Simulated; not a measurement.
**Cr wire along [100], 6 atoms a period: bands by functional and under strain**

Aim: is the Cr wire along [100], 6 atoms a period a metal or a semiconductor?

Method: DFT PBE, plane waves, PAW; relaxation of a wire's period, in the first sound run; inputs show where later runs differ.

In doubt: warnings of the run leave room for a lower electronic state, so energies may not be the lowest and differences between runs may mislead.

## 1. Starting point

The cell holds 6 atoms: 6 Cr. Cell: a = 11.075 Å, b = 11.075 Å, c = 2.850 Å, α = 90.0°, β = 90.0°, γ = 90.0°. Vacuum lies along a and b. The structure's axis is c.

## 2. Relaxing the period

Band widths follow the bond lengths, so the wire is relaxed first. The atoms and the third cell vector are free; the box across stays fixed as vacuum. Moments are seeded so that a magnetic state can form if it lies lower. A Fermi-Dirac smearing is set since the result may be a metal. The pressure printed is a third of the stress's trace over the whole box, vacuum included; only the stress along the axis is relaxed.

input.yaml

```yaml
crystal:
  lattice:
    - [11.075, 0.0, 0.0]
    - [0.0, 11.075, 0.0]
    - [0.0, 0.0, 2.85]
  atoms:
    - { symbol: Cr, position: [0.435665914, 0.435665914, 0.0], spin: 4.0 }
    - { symbol: Cr, position: [0.435665914, 0.693002257, 0.0], spin: 4.0 }
    - { symbol: Cr, position: [0.693002257, 0.435665914, 0.0], spin: 4.0 }
    - { symbol: Cr, position: [0.306997743, 0.564334086, 0.5], spin: 4.0 }
    - { symbol: Cr, position: [0.564334086, 0.306997743, 0.5], spin: 4.0 }
    - { symbol: Cr, position: [0.564334086, 0.564334086, 0.5], spin: 4.0 }
magnetization:
  spin_polarized: true
kpoints:
  mp_grid: { grid: [1, 1, 29] }
scf:
  occupations: { method: fermi_dirac, width: 0.05 }
hamiltonian:
  xc: pbe
relax:
  cell: { fix: [a, b, alpha, beta, gamma] }
  max_steps: 60
```

On the command line:

```
> dft run input.yaml --threads 4 --pin off --max-ram 16384MiB --backend cpu --events-out ev --progress --plain --runs-dir out
```

Numbers of over 12 decimals in the logs are rounded to 6 here.

The log of the run:

```text
Engine: dft, aarch64-unknown-linux-gnu
Pseudopotentials: kind: paw
Pseudopotential: Cr, paw, valence charge 14, recommended cutoff 420 eV (normal), Cr.paw
Functional definition: PBE
  parameter kappa = 0.804
  parameter beta = 0.066725
  exchange = pbe_x(kappa = kappa, mu = beta*pi^2/3)
  correlation = pbe_c(beta = beta)
Crystal: 6 atoms, lattice volume = 349.569 Å³
Basis set: ecut = 420 eV, 6869 PW (Γ), exchange–correlation on 150×150×40 points (8 copies of the dense FFT grid, shifted against one another)
Bands: 65, of which v1, the nominal top of the filled ones, is band 42 counted from 1 (41 counted from 0)
Symmetry: 8 space group operations
Space group: Cmcm (ITA 63), of the structure as read, at distance tolerance 7.0e-5 Å
Magnetic group: BNS 63.457 (UNI 555), of the structure as read, at distance tolerance 7.0e-5 Å
k-points: 15 of 29
Non-local potential: Cr, projectors of the file, l = 0: 3, l = 1: 2, l = 2: 3, l = 3: 1
PAW form: soft (Blöchl's): semilocal exchange-correlation on the pseudo side does not see the compensation charge
PAW one-centre angular grid: Cr, 590 points (default); XC on 64 Gauss nodes
Initial density: superposition of atomic densities (neutral atoms: chi_scale 0, normalization atom)
Starting moments: Σ|m| = 24 μB on 6 of 6 sites
Initial wavefunctions: pseudopotential atomic-orbital guess
Functional: x = pbe(κ = 0.804, μ = 0.219515), c = pbe(β = 0.066725)
SCF iter   1: F=—  HF=-20254.650951 eV  |F-HF|=—  |Δ(HF+E_count)|=         —  Δρ=5.17e-2 (↑5.17e-2 ↓2.80e-2)  dr2=2.25e1  dr2_m=3.09e0  M=18.683 μB ∫|m|=18.686 μB  β_m=0.30  ethr=3.10e-3  ⟨swp⟩=9.3  Hψ=9174  notcnv=0  defer=6
Mixer restart at iter 1: flushing history
preconditioner: auto → LDOS  [metal: Δε(μ)=0.000 eV  Ē_g=5.472 eV  σ=0.050 eV  W_gap=0.00  n_scr=44 (ndim 8)  ℏωp=11.9 eV  f_vac=0.602  D(μ)=14.24/eV (n_scr^D=110)]
spin=Collinear: LDOS preconditioning applied to the charge; magnetization (m = ρ↑ − ρ↓) channel mixes plain (no charge-response kernel on spin).
SCF iter   2: F=—  HF=-20250.420514 eV  |F-HF|=—  |Δ(HF+E_count)|=    4.23e0  Δρ=2.34e-2 (↑2.34e-2 ↓2.01e-2)  dr2=3.85e0  dr2_m=1.13e0  M=19.012 μB ∫|m|=19.014 μB  β_m=0.40  ethr=3.10e-3  ⟨swp⟩=2.9  Hψ=4344  notcnv=0  defer=154
SCF iter   3: F=—  HF=-20250.745998 eV  |F-HF|=—  |Δ(HF+E_count)|=   3.25e-1  Δρ=1.71e-2 (↑1.71e-2 ↓1.53e-2)  dr2=3.48e-1  dr2_m=7.63e-1  M=18.008 μB ∫|m|=18.016 μB  β_m=0.70  ethr=3.10e-3  ⟨swp⟩=2.2  Hψ=3291  notcnv=0  defer=155
SCF iter   4: F=—  HF=-20251.982371 eV  |F-HF|=—  |Δ(HF+E_count)|=    1.24e0  Δρ=1.71e-2 (↑1.71e-2 ↓1.20e-2)  dr2=1.90e-1  dr2_m=6.52e-1  M=16.098 μB ∫|m|=16.156 μB  β_m=0.47  ethr=4.15e-4  ⟨swp⟩=3.0  Hψ=3324  notcnv=0  defer=154
SCF iter   5: F=—  HF=-20258.021958 eV  |F-HF|=—  |Δ(HF+E_count)|=         —  Δρ=6.56e-2 (↑6.56e-2 ↓6.19e-2)  dr2=4.00e-1  dr2_m=1.29e1  M=7.950 μB ∫|m|=11.632 μB  β_m=1.00  ethr=2.26e-4  ⟨swp⟩=2.9  Hψ=3979  notcnv=0  defer=154  κ⁻¹=1.7e-3(r=3)
SCF iter   6: F=—  HF=-20255.958608 eV  |F-HF|=—  |Δ(HF+E_count)|=    2.06e0  Δρ=2.03e-2 (↑1.06e-2 ↓2.03e-2)  dr2=2.26e0  dr2_m=4.47e-1  M=7.306 μB ∫|m|=12.242 μB  β_m=0.85  ethr=5.95e-5  ⟨swp⟩=4.1  Hψ=5765  notcnv=0  defer=169
SCF iter   7: F=—  HF=-20255.672976 eV  |F-HF|=—  |Δ(HF+E_count)|=   2.86e-1  Δρ=2.14e-2 (↑2.14e-2 ↓1.75e-2)  dr2=6.38e-1  dr2_m=1.14e0  M=7.711 μB ∫|m|=13.307 μB  β_m=0.67  ethr=5.95e-5  ⟨swp⟩=4.0  Hψ=5360  notcnv=0  defer=175
SCF iter   8: F=—  HF=-20255.455744 eV  |F-HF|=—  |Δ(HF+E_count)|=   2.17e-1  Δρ=1.04e-2 (↑9.24e-3 ↓1.04e-2)  dr2=3.97e-2  dr2_m=2.99e-1  M=7.508 μB ∫|m|=13.911 μB  β_m=0.84  ethr=5.95e-5  ⟨swp⟩=3.3  Hψ=4950  notcnv=0  defer=183
SCF iter   9: F=—  HF=-20255.446050 eV  |F-HF|=—  |Δ(HF+E_count)|=   9.69e-3  Δρ=8.40e-3 (↑7.69e-3 ↓8.40e-3)  dr2=2.97e-2  dr2_m=1.99e-1  M=7.469 μB ∫|m|=14.081 μB  β_m=0.61  ethr=4.72e-5  ⟨swp⟩=2.0  Hψ=2528  notcnv=0  defer=182
SCF iter  10: F=—  HF=-20255.423036 eV  |F-HF|=—  |Δ(HF+E_count)|=   2.30e-2  Δρ=1.36e-3 (↑1.36e-3 ↓9.84e-4)  dr2=6.43e-3  dr2_m=3.42e-3  M=7.330 μB ∫|m|=14.324 μB  β_m=0.75  ethr=3.53e-5  ⟨swp⟩=2.6  Hψ=3770  notcnv=0  defer=182
SCF iter  11: F=—  HF=-20255.422036 eV  |F-HF|=—  |Δ(HF+E_count)|=   1.00e-3  Δρ=6.56e-4 (↑6.56e-4 ↓5.33e-4)  dr2=1.09e-3  dr2_m=8.58e-4  M=7.279 μB ∫|m|=14.516 μB  β_m=0.77  ethr=7.66e-6  ⟨swp⟩=2.1  Hψ=3211  notcnv=0  defer=178
SCF iter  12: F=—  HF=-20255.421889 eV  |F-HF|=—  |Δ(HF+E_count)|=   1.47e-4  Δρ=2.78e-4 (↑1.93e-4 ↓2.78e-4)  dr2=1.27e-4  dr2_m=1.51e-4  M=7.280 μB ∫|m|=14.486 μB  β_m=0.81  ethr=1.30e-6  ⟨swp⟩=2.0  Hψ=2669  notcnv=0  defer=178
SCF iter  13: F=—  HF=-20255.421918 eV  |F-HF|=—  |Δ(HF+E_count)|=   2.96e-5  Δρ=7.81e-5 (↑7.81e-5 ↓5.71e-5)  dr2=2.45e-5  dr2_m=1.05e-5  M=7.277 μB ∫|m|=14.505 μB  β_m=0.77  ethr=1.51e-7  ⟨swp⟩=2.3  Hψ=3197  notcnv=0  defer=178
SCF iter  14: F=—  HF=-20255.421925 eV  |F-HF|=—  |Δ(HF+E_count)|=   6.39e-6  Δρ=2.02e-5 (↑2.02e-5 ↓2.01e-5)  dr2=2.83e-6  dr2_m=8.24e-7  M=7.273 μB ∫|m|=14.505 μB  β_m=0.73  ethr=2.92e-8  ⟨swp⟩=2.7  Hψ=3215  notcnv=0  defer=178
SCF iter  15: F=—  HF=-20255.421926 eV  |F-HF|=—  |Δ(HF+E_count)|=   8.62e-7  Δρ=1.81e-5 (↑1.49e-5 ↓1.81e-5)  dr2=9.63e-7  dr2_m=7.01e-7  M=7.272 μB ∫|m|=14.503 μB  β_m=0.71  ethr=3.37e-9  ⟨swp⟩=2.0  Hψ=2961  notcnv=0  defer=178
SCF iter  16: F=—  HF=-20255.421926 eV  |F-HF|=—  |Δ(HF+E_count)|=   1.31e-7  Δρ=6.38e-6 (↑4.92e-6 ↓6.38e-6)  dr2=6.02e-8  dr2_m=9.13e-8  M=7.272 μB ∫|m|=14.504 μB  β_m=0.80  ethr=1.15e-9  ⟨swp⟩=2.2  Hψ=2920  notcnv=0  defer=178
SCF iter  17: F=—  HF=-20255.421926 eV  |F-HF|=—  |Δ(HF+E_count)|=   9.85e-8  Δρ=3.33e-6 (↑3.33e-6 ↓1.91e-6)  dr2=2.99e-8  dr2_m=1.76e-8  M=7.272 μB ∫|m|=14.504 μB  β_m=0.83  ethr=7.16e-11  ⟨swp⟩=3.5  Hψ=3777  notcnv=0  defer=178
SCF iter  18: F=-20255.421926 eV  HF=-20255.421926 eV  |F-HF|=6.90e-9  |Δ(HF+E_count)|=   2.82e-9  Δρ=6.36e-7 (↑4.71e-7 ↓6.36e-7)  dr2=3.08e-9  dr2_m=3.58e-10  M=7.272 μB ∫|m|=14.504 μB  ethr=3.56e-11  ⟨swp⟩=1.5  Hψ=5917  notcnv=0
SCF 1 converged in 18 iterations: F = -20255.421926 eV  dr2 = 3.08e-9
  greatest PAW one-centre occupation: 1.000 electrons in one spin orbital (limit 2), on the Cr atom at site 5 (counted from 0), in its partial waves of l = 0
relax step   1: F+E_penalty+E_count = -20255.42192589 eV  Δ(F+E_penalty+E_count) = +0.000e0 eV  max|allowed force component| = 1.048e0 eV/Å  Δτ_max = 0.0000 Å  P = -1.781 GPa  Ω = 349.569 Å³  fix = [a, b, alpha, beta, gamma]  reactions: a -1.266, b -1.266 GPa; gamma -2.241 GPa/rad  (18 SCF iters, dr2 threshold 1.00e-7 eV, accepted)
Crystal: 6 atoms, lattice volume = 338.800 Å³
[...]
relax step   6: F+E_penalty+E_count = -20255.99030240 eV  Δ(F+E_penalty+E_count) = -2.164e-3 eV  max|allowed force component| = 1.651e-2 eV/Å  Δτ_max = 0.0126 Å  P = +0.016 GPa  Ω = 340.440 Å³  energy of the carried Pulay correction = +8.567e-4 eV  fix = [a, b, alpha, beta, gamma]  reactions: a +0.001, b +0.001 GPa; gamma -0.030 GPa/rad  (8 SCF iters, dr2 threshold 2.88e-7 eV, accepted)
[...]
relax step   7: F+E_penalty+E_count = -20255.99045111 eV  Δ(F+E_penalty+E_count) = -1.487e-4 eV  max|allowed force component| = 2.076e-3 eV/Å  Δτ_max = 0.0031 Å  P = +0.017 GPa  Ω = 340.895 Å³  energy of the carried Pulay correction = +8.134e-4 eV  fix = [a, b, alpha, beta, gamma]  reactions: a +0.025, b +0.025 GPa; gamma +0.001 GPa/rad  (9 SCF iters, dr2 threshold 1.70e-8 eV, accepted)
Initial wavefunctions: pseudopotential atomic-orbital guess (no wavefunctions were taken with the density)
iter 1 solved again at ethr=2.18e-6 eV; its pass at ethr=3.10e-3 eV (dr2=1.83e-3 eV) is discarded
SCF iter   1: F=—  HF=-20255.989923 eV  |F-HF|=—  |Δ(HF+E_count)|=         —  Δρ=1.27e-5 (↑9.27e-6 ↓1.27e-5)  dr2=5.88e-7  dr2_m=1.04e-7  M=7.899 μB ∫|m|=14.369 μB  β_m=0.65  ethr=2.18e-6  ⟨swp⟩=3.5  Hψ=13286  notcnv=0
eigensolver tolerance schedule: the retry pair's looser diagonalisation over-reported the residual by 3120.54 of it (diagonalisation noise at an unbounded share of the residual, at the tolerance the schedule requests for it); recorded, not acted on — ethr = c·dr2/N_el stays at c = 1.0e-1
preconditioner: auto → LDOS  [metal: Δε(μ)=0.021 eV  Ē_g=4.473 eV  σ=0.050 eV  W_gap=0.11  n_scr=20 (ndim 8)  ℏωp=12.1 eV  f_vac=0.630  D(μ)=5.72/eV (n_scr^D=28)]
spin=Collinear: LDOS preconditioning applied to the charge; magnetization (m = ρ↑ − ρ↓) channel mixes plain (no charge-response kernel on spin).
SCF iter   2: F=—  HF=-20255.989599 eV  |F-HF|=—  |Δ(HF+E_count)|=   3.24e-4  Δρ=5.90e-6 (↑5.13e-6 ↓5.90e-6)  dr2=1.81e-7  dr2_m=4.54e-8  M=7.899 μB ∫|m|=14.369 μB  β_m=0.65  ethr=7.00e-10  ⟨swp⟩=3.8  Hψ=4295  notcnv=0
SCF iter   3: F=—  HF=-20255.989599 eV  |F-HF|=—  |Δ(HF+E_count)|=   8.88e-8  Δρ=3.82e-6 (↑3.82e-6 ↓2.63e-6)  dr2=2.38e-8  dr2_m=2.62e-8  M=7.899 μB ∫|m|=14.369 μB  β_m=0.55  ethr=2.15e-10  ⟨swp⟩=2.1  Hψ=2442  notcnv=0
SCF iter   4: F=—  HF=-20255.989599 eV  |F-HF|=—  |Δ(HF+E_count)|=   4.74e-9  Δρ=8.35e-7 (↑8.35e-7 ↓5.88e-7)  dr2=4.01e-9  dr2_m=8.08e-10  M=7.899 μB ∫|m|=14.369 μB  β_m=0.69  ethr=2.83e-11  ⟨swp⟩=3.5  Hψ=3806  notcnv=0
SCF iter   5: F=—  HF=-20255.989599 eV  |F-HF|=—  |Δ(HF+E_count)|=   1.28e-8  Δρ=7.78e-7 (↑7.16e-7 ↓7.78e-7)  dr2=2.91e-9  dr2_m=1.46e-9  M=7.899 μB ∫|m|=14.369 μB  β_m=0.68  ethr=4.78e-12  ⟨swp⟩=2.9  Hψ=2906  notcnv=0
SCF iter   6: F=—  HF=-20255.989599 eV  |F-HF|=—  |Δ(HF+E_count)|=   1.72e-9  Δρ=2.27e-7 (↑2.27e-7 ↓1.29e-7)  dr2=1.01e-10  dr2_m=8.37e-11  M=7.899 μB ∫|m|=14.369 μB  β_m=0.68  ethr=3.47e-12  ⟨swp⟩=2.1  Hψ=2526  notcnv=0
SCF iter   7: F=—  HF=-20255.989599 eV  |F-HF|=—  |Δ(HF+E_count)|=  2.98e-10  Δρ=6.96e-8 (↑6.96e-8 ↓6.16e-8)  dr2=6.52e-12  dr2_m=1.19e-11  M=7.899 μB ∫|m|=14.369 μB  β_m=0.71  ethr=1.00e-12  ⟨swp⟩=2.3  Hψ=2473  notcnv=0
SCF iter   8: F=-20255.989599 eV  HF=-20255.989599 eV  |F-HF|=2.91e-11  |Δ(HF+E_count)|=  3.64e-12  Δρ=3.63e-8 (↑2.30e-8 ↓3.63e-8)  dr2=2.00e-11  dr2_m=4.79e-13  M=7.899 μB ∫|m|=14.369 μB  ethr=1.00e-12  ⟨swp⟩=3.1  Hψ=5652  notcnv=0
the starting moments were not kept: 2 of 6 ended reversed and 4 kept their direction, counting a site from 0.1 μB. The largest reversed, site 0 (counted from 0, in the order of the report's site_moments_mub), started with +4.0 μB and closes at -1.4e0 μB in its sphere.
SCF 8 converged in 8 iterations: F = -20255.989599 eV  dr2 = 2.00e-11
relax step   8: F+E_penalty+E_count = -20255.98959921 eV  Δ(F+E_penalty+E_count) = +8.519e-4 eV  max|allowed force component| = 1.924e-3 eV/Å  Δτ_max = 0.0000 Å  P = +0.018 GPa  Ω = 340.895 Å³  fix = [a, b, alpha, beta, gamma]  reactions: a +0.026, b +0.026 GPa; gamma +0.002 GPa/rad  stress off target by 1.10e-3 GPa on what of the cell is left free  SCF on the basis re-selected at this cell (its energy is not comparable with the rows above)  (8 SCF iters)
basis re-selected at this cell: Δ(F+E_penalty+E_count) = +8.519e-4 eV, ΔP = +0.001 GPa vs the last step (what re-selecting the basis moved, of the pressure what is left beyond the Pulay correction that the steps carried, after the strain that the cell walked since its last selection, with what the two solves' SCF thresholds leave and, on support functions, any second-order correction that the steps lacked; it is no m [...]
WARN: an SCF from antiferromagnetic starting moments (4.00, 4.00, 4.00, -4.00, -4.00, -4.00 Bohr magnetons, atom by atom) was not made, by what the run has read of turns of its moments that order reads lower: the deck asks for what bars it, or types moments that do (magnetization.spin_polarized, in the input reference, names some of the keys), or the run goes by scf.lower_state_search: light, the default, which as a rule tries one only behind a close that has lost an order of both signs, or on which an open d or half-filled 4f shell of a PAW file has lost a moment that was set nearer to Hund's than to what is left; [rest of the remark cut]
SCF converged after 8 iterations
Magnetization: 7.8989 μB (45.9494 up, 38.0506 down)
Absolute magnetization: 14.3689 μB (∫|ρ↑−ρ↓|, with the PAW one-centre terms)
Spin contamination: 1.8951 ħ² per cell (⟨S²⟩ above its minimum at these occupations)
Per-site moments (μB) at R_I (Å): [(-1.414392, 0.949176), (2.203508, 0.949176), (2.203508, 0.949176), (2.203508, 0.949176), (2.203508, 0.949176), (-1.414392, 0.949176)]
Free energy (F): -20255.989599 eV
Harris-Foulkes:  -20255.989599 eV  (|F-HF|=2.91e-11)
Internal energy: -20255.941709 eV  (E = F + TS)
E sigma→0 (E₀):  -20255.965654 eV
Entropy (-TS):   -0.047891 eV (-7.982 meV/atom)
Fermi energy:    0.980182 eV
--- Per-component energies (eV) ---
  E_band       = -2381.507162
  E_kinetic    = 2056.539652
  E_local      = -40788.105696  (includes V_loc(G=0)·N_el)
  E_nonlocal   = 499.126360
  E_hartree    = 19187.365341
  E_xc         = -827.514191
  E_vxc        = -1054.476117  (∫ρ·V_xc dr)
  E_paw        = -7190.214690  (= ΣΔE_a)
  E_vpaw       = -1469.324002  (= ΣTr[D̂ρ^β])
  E_aug_tail   = 0.002095  (compensation charges beyond the density's cutoff)
  E_ewald      = 6806.859420
  E_smearing   = -0.047891  (= −TS)
  E_closure    = -0.000000  (closes the sum)
  Σ components = -20255.989599   (vs F -20255.989599, Δ=0.00e0)
--- Forces (eV/Å), atoms counted from 1 ---
  atom   1  Cr    -0.00156785    -0.00156785     0.00000000
  atom   2  Cr    -0.00176843    -0.00192369     0.00000000
  atom   3  Cr    -0.00192369    -0.00176843     0.00000000
  atom   4  Cr     0.00192369     0.00176843     0.00000000
  atom   5  Cr     0.00176843     0.00192369     0.00000000
  atom   6  Cr     0.00156785     0.00156785     0.00000000
  max |Σ_I F_I| component: 1.30e-18 eV/Å
--- Stress (GPa, compression-positive) ---
        0.026357      -0.001876       0.000000
       -0.001876       0.026357       0.000000
        0.000000       0.000000       0.001099
  P = ⅓ Tr σ = 0.0179 GPa (0.179 kbar)
--- Relaxed structure (7 steps of the walk, 7 accepted, 1 SCFs on fresh bases) ---
  F+E_penalty+E_count = -20255.98959921 eV   max|allowed force component| = 1.924e-3 eV/Å   (the final SCF, on the basis selected at the relaxed cell)
  cell:  # Å, volume = 340.8953 Å³
    - [11.075, 0, 0.0]
    - [0, 11.075, 0.0]
    - [0.0, 0.0, 2.779288]
  atoms:
    - { symbol: Cr, position: [0.431765, 0.431765, 0.0] }
    - { symbol: Cr, position: [0.452689, 0.686863, 0.0] }
    - { symbol: Cr, position: [0.686863, 0.452689, 0.0] }
    - { symbol: Cr, position: [0.313137, 0.547311, 0.5] }
    - { symbol: Cr, position: [0.547311, 0.313137, 0.5] }
    - { symbol: Cr, position: [0.568235, 0.568235, 0.5] }
```

Wall time 3.3 min (4 threads of Arm Neoverse N1, shared host); peak memory 1.1 GiB; 13 min of CPU time.

Step by step:

| step | energy less that of the first step (eV) | largest force component (eV/Å) | pressure (GPa) | volume (Å³) |
| --- | --- | --- | --- | --- |
| 1 | 0.0000 | 1.0477 | -1.78 | 349.57 |
| 2 | -0.4060 | 0.5364 | -0.85 | 338.80 |
| 3 | -0.5169 | 0.4263 | 1.05 | 336.54 |
| 4 | -0.5285 | 0.1008 | -0.32 | 350.37 |
| 5 | -0.5662 | 0.0678 | -0.09 | 341.92 |
| 6 | -0.5684 | 0.0165 | 0.02 | 340.44 |
| 7 | -0.5685 | 0.0021 | 0.02 | 340.90 |
| 8* | -0.5677 | 0.0019 | 0.02 | 340.90 |

Relaxation steps marked * repeat the geometry before them on a plane-wave basis chosen anew for their cell, so energy and pressure can jump there.

The run keeps the 8 symmetry operations that it works with, so distortions that break them were not tested.

| cell as run | before | after | change |
| --- | --- | --- | --- |
| c (Å) | 2.850 | 2.779 | -2.5 % |

The atoms that moved most (Å, along periodic axes as changes of fractional coordinates times the final cell, across vacuum about the mean position):

| atom | dx | dy | dz | length |
| --- | --- | --- | --- | --- |
| Cr2 | 0.189 | -0.068 | 0.000 | 0.200 |
| Cr3 | -0.068 | 0.189 | 0.000 | 0.200 |
| Cr4 | 0.068 | -0.189 | 0.000 | 0.200 |
| Cr5 | -0.189 | 0.068 | 0.000 | 0.200 |
| Cr6 | 0.043 | 0.043 | 0.000 | 0.061 |
| Cr1 | -0.043 | -0.043 | 0.000 | 0.061 |

This step gave:

```yaml
energy_at_zero_smearing: -20255.9657 eV
total_moment: 7.899 μB
absolute_moment: 14.37 μB
cell_length_along_the_wire: 2.779 Å
```

Site moment by atom:

| atom | site moment (μB) |
| --- | --- |
| Cr1 | -1.41 |
| Cr2 | 2.20 |
| Cr3 | 2.20 |
| Cr4 | 2.20 |
| Cr5 | 2.20 |
| Cr6 | -1.41 |

The cell's length comes to 2.779 Å with an absolute moment of 14.37 μB a cell.

(Part 1 of 3 ends here.)

[Logs are printed without paths, hosts, clocks, repeated set-up lines and the standing remarks that a program may print on its own settings, such as how far it seeks lower states.]

[Hosts, paths, dates, database ids (printed as entryN), source tags and the programs' standing remarks are cut or masked in the printed files.]
